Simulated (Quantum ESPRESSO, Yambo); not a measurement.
# Excitons of BP (honeycomb monolayer): kernels and approximations, part 2 of 4

Aim: the absorption spectrum of BP (honeycomb monolayer) with electron-hole interaction, and what each part of the kernel does.

Quantum ESPRESSO 7.5 and Yambo 5.3.0; PBE and many-body steps on it, plane waves. Known limits of the many-body steps: not at the basis limit; bindings not settled in the k mesh.

So far. Step 4 (Screening and self-energy, 9×9×1 mesh, 119 bands …): The gap on the mesh goes from 0.90 eV to 1.92 eV, a correction of +1.02 eV. Step 5 (Excitons): The lowest state lies at 1.112 eV, 0.811 eV under the direct gap.

**6. Levels from G0W0**

This step: Bethe-Salpeter equation on PBE with G0W0 levels, plane waves, norm-conserving pseudopotentials.

File bse3.in:

```
optics
bss
bse
em1s
dipoles
rim_cut
rim_w
RandQpts= 3000000
RandGvec= 100 RL
CUTGeo= "slab z"
RandGvecW= 9 RL
Chimod= "HARTREE"
BSKmod= "SEX"
BSEmod= "resonant"
BSSmod= "d"
BSENGexx= 30 Ry
BSENGBlk= 6 Ry
% BSEQptR
 1 | 1 |
%
% BSEBands
 3 | 7 |
%
% BEnRange
 0 | 5 | eV
%
% BDmRange
 0.1 | 0.1 | eV
%
BEnSteps= 101
% BLongDir
 1 | 0 | 0 |
%
% BndsRnXs
 1 | 57 |
%
NGsBlkXs= 6 Ry
% LongDrXs
 1 | 1 | 0 |
%
KfnQPdb= "E < ./gw1/ndb.QP"
WRbsWF
```

On the command line:

```sh
$ OMP_NUM_THREADS=1 mpirun -n 4 yambo -F bse3.in -J bse3,bse2_W -C bse3 > bse3.log
```

Output:

```text
 Yambo, version 5.3.0

 [02] CORE Variables Setup
 =========================

  [... cell, symmetries and grids as in the set-up ...]

  [02.05] Energies & Occupations
  ==============================

  [X] === General ===
  [X] Electronic Temperature                        :  0.000000  0.000000 [eV K]
  [X] Bosonic    Temperature                        :  0.000000  0.000000 [eV K]
  [X] Finite Temperature mode                       : no
  [X] El. density                                   :  0.63916E+23 [cm-3]
  [X] Fermi Level                                   : -2.490705 [eV]

  [X] === Gaps and Widths ===
  [X] Conduction Band Min                           :  0.898596 [eV]
  [X] Valence Band Max                              :  0.000000 [eV]
  [X] Filled Bands                                  :   4
  [X] Empty Bands                                   :    5  119
  [X] Direct Gap                                    :  0.898596 [eV]
  [X] Direct Gap localized at k                     :  12
  [X] Indirect Gap                                  :  0.898596 [eV]
  [X] Indirect Gap between kpts                     :  12  12
  [X] Last valence band width                       :  2.750236 [eV]
  [X] 1st conduction band width                     :  3.404645 [eV]

 [03] Transferred momenta grid and indexing
 ==========================================

 IBZ Q-points                                      :  12
 BZ  Q-points                                      :   81

 K/Q-points units:
 rlu = crystal or reduced units; cc = cartesian coordinates; iku = interal k-units

 Q [ 1]         [rlu]:  0.000000  0.000000  0.000000
 Q [ 2]         [rlu]:  0.21098E-17  0.11111       0.0000
 Q [ 3]         [rlu]:  0.42196E-17  0.22222       0.0000
[...]
[K+QP] El. density                                :  0.63916E+23 [cm-3]
  [K+QP] Fermi Level                                : -0.558172 [eV]

  [K+QP] === Gaps and Widths ===
  [K+QP] Conduction Band Min                        :  1.922338 [eV]
  [K+QP] Valence Band Max                           :  0.000000 [eV]
  [K+QP] Filled Bands                               :   4
  [K+QP] Empty Bands                                :    5  119
  [K+QP] Direct Gap                                 :  1.922338 [eV]
  [K+QP] Direct Gap localized at k                  :  12
  [K+QP] Indirect Gap                               :  1.922338 [eV]
  [K+QP] Indirect Gap between kpts                  :  12  12
  [K+QP] Last valence band width                    :  2.889939 [eV]
  [K+QP] 1st conduction band width                  :  3.717382 [eV]

  [coarse-grid] Minimum Bare Gap        [ev]:  0.898596
  [coarse-grid] Minimum Gap Correction  [ev]:  1.023742

  Eqp @ K [ 1]
  -13.69425  -4.14666  -1.67445  -1.67446   4.43255   6.10074   6.10077   6.51969
  Eqp @ K [ 2]
  -13.55407  -3.99033  -2.62483  -2.03176   4.73697   5.67318   5.85910   5.94977
  Eqp @ K [ 3]
  -13.12634  -4.63907  -3.51368  -2.74611   5.02842   5.39826   6.73165   7.13032
[...]
Eqp @ K [ 8]
  -11.56471  -7.39219  -4.28430  -1.75591   3.57864   5.28450   7.44973   8.63726
  Eqp @ K [ 9]
  -10.91325  -8.34921  -4.47949  -0.92854   2.45236   5.14527   8.85949   9.26596

 [07] Dipoles
 ============

  [07.01] Setup: observables and procedures
  =========================================

  [WARNING] [r,Vnl^pseudo] included in position and velocity dipoles.

  [WARNING] In case H contains other non local terms, these are neglected

 [08] Static Dielectric Matrix
 =============================

    [09.01.05.03] Main kernel loop
    ==============================

    [09.01.05.04] Wave-Function Phases
    ==================================

    [BSE] WF phases found       :  84.16667 [o/o]

   [09.01.06] BSE solver(s) @q1
   ============================

   [09.01.07] Diago Solver @q1
   ===========================

 [12] Game Over & Game summary
```

Numbers from this step:

- transitions in the window: 486
- direct gap of the transition levels: 1.922 eV
- lowest state: 1.112 eV
- first strong exciton (over a fiftieth of the strongest listed): 1.112 eV
- binding of the lowest state below the direct gap: 0.8106 eV

The lowest state lies at 1.112 eV, 0.811 eV under the direct gap.

Sheet polarisability (bohr); field along x; broadening 0.1 eV; transition window only. Limits: finite bands, cutoff and mesh; exciton not shown settled in the k mesh. Table of Im polarisability of the sheet by photon energy; read off at these points:

| photon energy (eV) | BSE | no electron-hole interaction |
| --- | --- | --- |
| 0.00 | 0.405 | 0.141 |
| 0.15 | 0.523 | 0.161 |
| 0.25 | 0.635 | 0.178 |
| 0.40 | 0.894 | 0.208 |
| 0.55 | 1.37 | 0.248 |
| 0.70 | 2.40 | 0.303 |
| 0.80 | 3.94 | 0.351 |
| 0.95 | 11.4 | 0.450 |
| 1.10 | 40.2 | 0.605 |
| 1.20 | 23.1 | 0.761 |
| 1.35 | 6.43 | 1.16 |
| 1.50 | 3.01 | 2.00 |
| 1.60 | 2.24 | 3.23 |
| 1.75 | 1.88 | 9.02 |
| 1.90 | 2.15 | 33.7 |
| 2.05 | 3.45 | 13.7 |
| 2.15 | 5.96 | 5.99 |
| 2.30 | 21.2 | 2.67 |
| 2.40 | 31.9 | 1.92 |
| 2.45 | 24.4 | 1.71 |
| 2.55 | 12.7 | 1.47 |
| 2.70 | 4.70 | 1.46 |
| 2.85 | 2.21 | 1.85 |
| 2.95 | 1.65 | 2.51 |
| 3.10 | 1.49 | 5.28 |
| 3.25 | 2.83 | 18.1 |
| 3.40 | 3.39 | 30.1 |
| 3.50 | 1.54 | 12.6 |
| 3.65 | 0.744 | 4.26 |
| 3.80 | 0.511 | 2.42 |
| 3.90 | 0.442 | 2.22 |
| 4.05 | 0.401 | 3.84 |
| 4.20 | 0.438 | 7.78 |
| 4.30 | 0.565 | 3.50 |
| 4.45 | 1.43 | 1.33 |
| 4.60 | 1.18 | 0.787 |
| 4.75 | 0.498 | 0.598 |
| 4.85 | 0.392 | 0.556 |
| 5.00 | 0.365 | 0.614 |

**7. Triplet (no exchange term)**

This step: Bethe-Salpeter equation on PBE with a scissors shift, plane waves, norm-conserving pseudopotentials.

bse4.in, as its differences from bse3.in of step 6:

```diff
@@ -15,3 +15,3 @@
 BSSmod= "d"
-BSENGexx= 30 Ry
+BSENGexx= 1 RL
 BSENGBlk= 6 Ry
@@ -40,3 +40,5 @@
 %
-KfnQPdb= "E < ./gw1/ndb.QP"
+% KfnQP_E
+ 1.024 | 1.0 | 1.0 |
+%
 WRbsWF
```

On the command line:

```sh
$ OMP_NUM_THREADS=1 mpirun -n 4 yambo -F bse4.in -J bse4,bse2_W -C bse4 > bse4.log
```

Output:

```text
 Yambo, version 5.3.0

 [02] CORE Variables Setup
 =========================

  [... cell, symmetries and grids as in the set-up ...]

  [02.05] Energies & Occupations
  ==============================

  [X] === General ===
  [X] Electronic Temperature                        :  0.000000  0.000000 [eV K]
  [X] Bosonic    Temperature                        :  0.000000  0.000000 [eV K]
  [X] Finite Temperature mode                       : no
  [X] El. density                                   :  0.63916E+23 [cm-3]
  [X] Fermi Level                                   : -2.490705 [eV]

  [X] === Gaps and Widths ===
  [X] Conduction Band Min                           :  0.898596 [eV]
  [X] Valence Band Max                              :  0.000000 [eV]
  [X] Filled Bands                                  :   4
  [X] Empty Bands                                   :    5  119
  [X] Direct Gap                                    :  0.898596 [eV]
  [X] Direct Gap localized at k                     :  12
  [X] Indirect Gap                                  :  0.898596 [eV]
  [X] Indirect Gap between kpts                     :  12  12
  [X] Last valence band width                       :  2.750236 [eV]
  [X] 1st conduction band width                     :  3.404645 [eV]

 [03] Transferred momenta grid and indexing
 ==========================================

 IBZ Q-points                                      :  12
 BZ  Q-points                                      :   81

 K/Q-points units:
 rlu = crystal or reduced units; cc = cartesian coordinates; iku = interal k-units

 Q [ 1]         [rlu]:  0.000000  0.000000  0.000000
 Q [ 2]         [rlu]:  0.21098E-17  0.11111       0.0000
 Q [ 3]         [rlu]:  0.42196E-17  0.22222       0.0000
[...]
[K+QP] El. density                                :  0.63916E+23 [cm-3]
  [K+QP] Fermi Level                                :  0.000000 [eV]

  [K+QP] === Gaps and Widths ===
  [K+QP] Conduction Band Min                        :  1.922596 [eV]
  [K+QP] Valence Band Max                           :  0.000000 [eV]
  [K+QP] Filled Bands                               :   4
  [K+QP] Empty Bands                                :    5  119
  [K+QP] Direct Gap                                 :  1.922596 [eV]
  [K+QP] Direct Gap localized at k                  :  12
  [K+QP] Indirect Gap                               :  1.922596 [eV]
  [K+QP] Indirect Gap between kpts                  :  12  12
  [K+QP] Last valence band width                    :  2.750236 [eV]
  [K+QP] 1st conduction band width                  :  3.404645 [eV]

  [coarse-grid] Minimum Bare Gap        [ev]:  0.898596
  [coarse-grid] Minimum Gap Correction  [ev]:  1.024000

  Eqp @ K [ 1]
  -13.68544  -4.13785  -1.66564  -1.66564   4.78202   5.68013   5.68013   6.09904
  Eqp @ K [ 2]
  -13.49835  -3.93461  -2.56911  -2.00883   4.97889   5.38360   6.33097   6.42164
  Eqp @ K [ 3]
  -12.94703  -4.45976  -3.33437  -2.68954   4.70386   5.74477   6.66276   7.06142
[...]
Eqp @ K [ 8]
  -11.45003  -7.27751  -4.16962  -1.67762   3.54484   4.98292   7.72864   8.91618
  Eqp @ K [ 9]
  -10.79020  -8.22616  -4.35644  -0.89914   2.47600   4.85511   8.96404   9.37051

 [07] Dipoles
 ============

  [07.01] Setup: observables and procedures
  =========================================

  [WARNING] [r,Vnl^pseudo] included in position and velocity dipoles.

  [WARNING] In case H contains other non local terms, these are neglected

 [08] Static Dielectric Matrix
 =============================

    [09.01.05.03] Main kernel loop
    ==============================

    [09.01.05.04] Wave-Function Phases
    ==================================

    [BSE] WF phases found       :  84.16667 [o/o]

   [09.01.06] BSE solver(s) @q1
   ============================

   [09.01.07] Diago Solver @q1
   ===========================

 [12] Game Over & Game summary
```

The lowest triplet lies at 1.093 eV; without spin-orbit coupling triplets are dark, so no spectrum is read.

**8. Beyond Tamm-Dancoff**

bse5.in, as its differences from bse4.in of step 7:

```diff
@@ -13,5 +13,5 @@
 BSKmod= "SEX"
-BSEmod= "resonant"
+BSEmod= "coupling"
 BSSmod= "d"
-BSENGexx= 1 RL
+BSENGexx= 30 Ry
 BSENGBlk= 6 Ry
```

On the command line:

```sh
$ OMP_NUM_THREADS=1 mpirun -n 4 yambo -F bse5.in -J bse5,bse2_W -C bse5 > bse5.log
```

Output:

```text
 Yambo, version 5.3.0

 [02] CORE Variables Setup
 =========================

  [... cell, symmetries and grids as in the set-up ...]

  [02.05] Energies & Occupations
  ==============================

  [X] === General ===
  [X] Electronic Temperature                        :  0.000000  0.000000 [eV K]
  [X] Bosonic    Temperature                        :  0.000000  0.000000 [eV K]
  [X] Finite Temperature mode                       : no
  [X] El. density                                   :  0.63916E+23 [cm-3]
[...]
=========================================

  [WARNING] [r,Vnl^pseudo] included in position and velocity dipoles.

  [WARNING] In case H contains other non local terms, these are neglected

 [08] Static Dielectric Matrix
 =============================

    [09.01.05.03] Main kernel loop
    ==============================

    [09.01.05.04] Wave-Function Phases
    ==================================

    [BSE] WF phases found       :  84.16667 [o/o]

   [09.01.06] BSE solver(s) @q1
   ============================

   [09.01.07] Diago Solver @q1
   ===========================

   [WARNING] Parallel non-herm diag not yet implemented. Switching to LK

 [12] Game Over & Game summary
```

This step gave:

```yaml
transitions_in_the_window: 486
direct_gap_of_the_transition_levels: 1.923 eV
lowest_state: 1.111 eV
first_strong_exciton_over_a_fiftieth_of_the_strongest_listed: 1.111 eV
binding_of_the_lowest_state_below_the_direct_gap: 0.8117 eV
```

The lowest state lies at 1.111 eV, 0.812 eV under the direct gap.

Sheet polarisability (bohr); field along x; broadening 0.1 eV; transition window only. Limits: finite bands, cutoff and mesh; exciton not shown settled in the k mesh. Table of Im polarisability of the sheet by photon energy; read off at these points:

| photon energy (eV) | BSE | no electron-hole interaction |
| --- | --- | --- |
| 0.00 | 0 | 0 |
| 0.15 | 0.193 | 0.0371 |
| 0.25 | 0.341 | 0.0630 |
| 0.40 | 0.639 | 0.106 |
| 0.55 | 1.14 | 0.156 |
| 0.70 | 2.17 | 0.219 |
| 0.80 | 3.68 | 0.272 |
| 0.95 | 11.0 | 0.378 |
| 1.10 | 38.9 | 0.538 |
| 1.20 | 22.1 | 0.698 |
| 1.35 | 6.10 | 1.10 |
| 1.50 | 2.82 | 1.94 |
| 1.60 | 2.08 | 3.17 |
| 1.75 | 1.74 | 8.95 |
| 1.90 | 2.01 | 33.6 |
| 2.05 | 3.27 | 13.6 |
| 2.15 | 5.69 | 5.96 |
| 2.30 | 20.4 | 2.64 |
| 2.40 | 31.2 | 1.88 |
| 2.45 | 23.8 | 1.67 |
| 2.55 | 12.2 | 1.44 |
| 2.70 | 4.32 | 1.43 |
| 2.85 | 2.08 | 1.81 |
| 2.95 | 1.58 | 2.46 |
| 3.10 | 1.58 | 5.14 |
| 3.25 | 3.56 | 17.5 |
| 3.40 | 2.16 | 30.7 |
| 3.50 | 1.09 | 12.6 |
| 3.65 | 0.605 | 4.29 |
| 3.80 | 0.446 | 2.54 |
| 3.90 | 0.402 | 2.53 |
| 4.05 | 0.400 | 5.52 |
| 4.20 | 0.545 | 5.71 |
| 4.30 | 0.955 | 2.48 |
| 4.45 | 1.38 | 1.12 |
| 4.60 | 0.536 | 0.732 |
| 4.75 | 0.375 | 0.609 |
| 4.85 | 0.363 | 0.619 |
| 5.00 | 0.435 | 0.886 |

**9. Finite momentum (q 2)**

bse6.in, as its differences from bse5.in of step 8:

```diff
@@ -13,3 +13,3 @@
 BSKmod= "SEX"
-BSEmod= "coupling"
+BSEmod= "resonant"
 BSSmod= "d"
@@ -18,3 +18,3 @@
 % BSEQptR
- 1 | 1 |
+ 2 | 2 |
 %
```

On the command line:

```sh
$ OMP_NUM_THREADS=1 mpirun -n 4 yambo -F bse6.in -J bse6,bse2_W -C bse6 > bse6.log
```

Output:

```text
 Yambo, version 5.3.0

 [02] CORE Variables Setup
 =========================

  [... cell, symmetries and grids as in the set-up ...]

  [02.05] Energies & Occupations
  ==============================

  [X] === General ===
  [X] Electronic Temperature                        :  0.000000  0.000000 [eV K]
  [X] Bosonic    Temperature                        :  0.000000  0.000000 [eV K]
  [X] Finite Temperature mode                       : no
  [X] El. density                                   :  0.63916E+23 [cm-3]
[...]
[07] Dipoles
 ============

  [07.01] Setup: observables and procedures
  =========================================

  [WARNING] [r,Vnl^pseudo] included in position and velocity dipoles.

  [WARNING] In case H contains other non local terms, these are neglected

 [08] Static Dielectric Matrix
 =============================

    [09.01.05.03] Main kernel loop
    ==============================

    [09.01.05.04] Wave-Function Phases
    ==================================

    [BSE] WF phases found       :  84.16667 [o/o]

   [09.01.06] BSE solver(s) @q2
   ============================

   [09.01.07] Diago Solver @q2
   ===========================

 [12] Game Over & Game summary
```

This step gave:

```
transitions in the window                                      : 486
lowest state                                                   : 1.757 eV
first strong exciton (over a fiftieth of the strongest listed) : 1.878 eV
```

The lowest state lies at 1.757 eV.

Sheet polarisability (bohr); longitudinal response along q; broadening 0.1 eV; transition window only; momentum transfer q number 2. Limits: finite bands, cutoff and mesh; exciton not shown settled in the k mesh. Im polarisability of the sheet against photon energy; read off at these points:

| photon energy (eV) | BSE | no electron-hole interaction |
| --- | --- | --- |
| 0.00 | 0.0137 | 0.0162 |
| 0.15 | 0.0146 | 0.0171 |
| 0.25 | 0.0152 | 0.0178 |
| 0.40 | 0.0164 | 0.0188 |
| 0.55 | 0.0177 | 0.0200 |
| 0.70 | 0.0194 | 0.0214 |
| 0.80 | 0.0207 | 0.0223 |
| 0.95 | 0.0231 | 0.0240 |
| 1.10 | 0.0262 | 0.0260 |
| 1.20 | 0.0291 | 0.0275 |
| 1.35 | 0.0352 | 0.0301 |
| 1.50 | 0.0457 | 0.0333 |
| 1.60 | 0.0583 | 0.0358 |
| 1.75 | 0.104 | 0.0406 |
| 1.90 | 0.263 | 0.0472 |
| 2.05 | 0.580 | 0.0567 |
| 2.15 | 0.290 | 0.0659 |
| 2.30 | 0.143 | 0.0887 |
| 2.45 | 0.169 | 0.140 |
| 2.55 | 0.187 | 0.225 |
| 2.70 | 0.338 | 0.613 |
| 2.85 | 0.457 | 0.990 |
| 2.95 | 0.379 | 0.453 |
| 3.10 | 0.609 | 0.268 |
| 3.25 | 0.312 | 0.335 |
| 3.40 | 0.347 | 0.571 |
| 3.50 | 0.578 | 0.864 |
| 3.65 | 0.625 | 1.17 |
| 3.80 | 0.591 | 1.18 |
| 3.90 | 0.959 | 1.30 |
| 4.05 | 1.66 | 0.586 |
| 4.20 | 3.75 | 0.742 |
| 4.25 | 5.19 | 0.943 |
| 4.30 | 5.11 | 1.10 |
| 4.45 | 2.95 | 0.791 |
| 4.60 | 1.52 | 1.11 |
| 4.75 | 0.634 | 1.89 |
| 4.85 | 0.486 | 2.42 |
| 5.00 | 0.449 | 5.86 |

**10. Finite momentum (q 3)**

bse7.in, as its differences from bse6.in of step 9:

```diff
@@ -18,3 +18,3 @@
 % BSEQptR
- 2 | 2 |
+ 3 | 3 |
 %
```

On the command line:

```sh
$ OMP_NUM_THREADS=1 mpirun -n 4 yambo -F bse7.in -J bse7,bse2_W -C bse7 > bse7.log
```

Output:

```text
 Yambo, version 5.3.0

 [02] CORE Variables Setup
 =========================

  [... cell, symmetries and grids as in the set-up ...]

  [02.05] Energies & Occupations
  ==============================

  [X] === General ===
  [X] Electronic Temperature                        :  0.000000  0.000000 [eV K]
  [X] Bosonic    Temperature                        :  0.000000  0.000000 [eV K]
  [X] Finite Temperature mode                       : no
  [X] El. density                                   :  0.63916E+23 [cm-3]
[...]
[07] Dipoles
 ============

  [07.01] Setup: observables and procedures
  =========================================

  [WARNING] [r,Vnl^pseudo] included in position and velocity dipoles.

  [WARNING] In case H contains other non local terms, these are neglected

 [08] Static Dielectric Matrix
 =============================

    [09.01.05.03] Main kernel loop
    ==============================

    [09.01.05.04] Wave-Function Phases
    ==================================

    [BSE] WF phases found       :  84.16667 [o/o]

   [09.01.06] BSE solver(s) @q3
   ============================

   [09.01.07] Diago Solver @q3
   ===========================

 [12] Game Over & Game summary
```

This step gave:

| Item | Value |
| --- | --- |
| transitions in the window | 486 |
| lowest state | 2.360 eV |
| first strong exciton (over a fiftieth of the strongest listed) | 2.471 eV |

The lowest state lies at 2.360 eV.

**11. RPA with local fields (no direct term)**

File bse8.in:

```
optics
bss
bse
em1s
dipoles
rim_cut
rim_w
RandQpts= 3000000
RandGvec= 100 RL
CUTGeo= "slab z"
RandGvecW= 9 RL
Chimod= "HARTREE"
BSKmod= "HARTREE"
BSEmod= "resonant"
BSSmod= "h"
BSENGexx= 30 Ry
BSENGBlk= 6 Ry
% BSEQptR
 1 | 1 |
%
% BSEBands
 2 | 7 |
%
% BEnRange
 0 | 7 | eV
%
% BDmRange
 0.1 | 0.1 | eV
%
BEnSteps= 141
% BLongDir
 1 | 0 | 0 |
%
% BndsRnXs
 1 | 57 |
%
NGsBlkXs= 6 Ry
% LongDrXs
 1 | 1 | 0 |
%
% KfnQP_E
 1.024 | 1.0 | 1.0 |
%
BSHayTrs= -0.02
```

On the command line:

```sh
$ OMP_NUM_THREADS=1 mpirun -n 4 yambo -F bse8.in -J bse8,bse2_W -C bse8 > bse8.log
```

Output:

```text
 Yambo, version 5.3.0

 [02] CORE Variables Setup
 =========================

  [... cell, symmetries and grids as in the set-up ...]

  [02.05] Energies & Occupations
  ==============================

  [X] === General ===
  [X] Electronic Temperature                        :  0.000000  0.000000 [eV K]
  [X] Bosonic    Temperature                        :  0.000000  0.000000 [eV K]
  [X] Finite Temperature mode                       : no
  [X] El. density                                   :  0.63916E+23 [cm-3]
[...]
q_min[ 1 ]:  0.11111      0.63699E-12   0.0000     [rlu]
     0.111111  0.055556  0.000000 [iku]
    q_min[ 2 ]:  0.21098E-17  0.11111       0.0000     [rlu]
    -0.79863E-11  0.11111       0.0000     [iku]
    G-vectors :   9

    [09.01.05.02] Main kernel loop
    ==============================

   [09.01.06] BSE solver(s) @q1
   ============================

   [09.01.07] Haydock Solver in the optics basis @q1 using the hermitian scheme
   ============================================================================

   Accuracy (requested)      : -0.020000 [o/o]
   Accuracy (reached)        :  0.006700 [o/o]
   Iterations                :  31

 [12] Game Over & Game summary
```

This step gave:

| Property | Result |
| --- | --- |
| transitions in the window | 729 |
| direct gap of the transition levels | 1.923 eV |

[end of part 2 of 4]

[Paths, hosts, dates, memory and timing lines, banners, echoed tables and standing remarks are left out of the program output.]

[Logs are printed without paths, hosts, clocks, repeated set-up lines and the standing remarks that a program may print on its own settings, such as how far it seeks lower states.]

[Runs of the session that timed out or met a known fault of the program may be left out.]

[Hosts, paths, dates, database ids (printed as entryN), source tags and the programs' standing remarks are cut or masked in the printed files.]
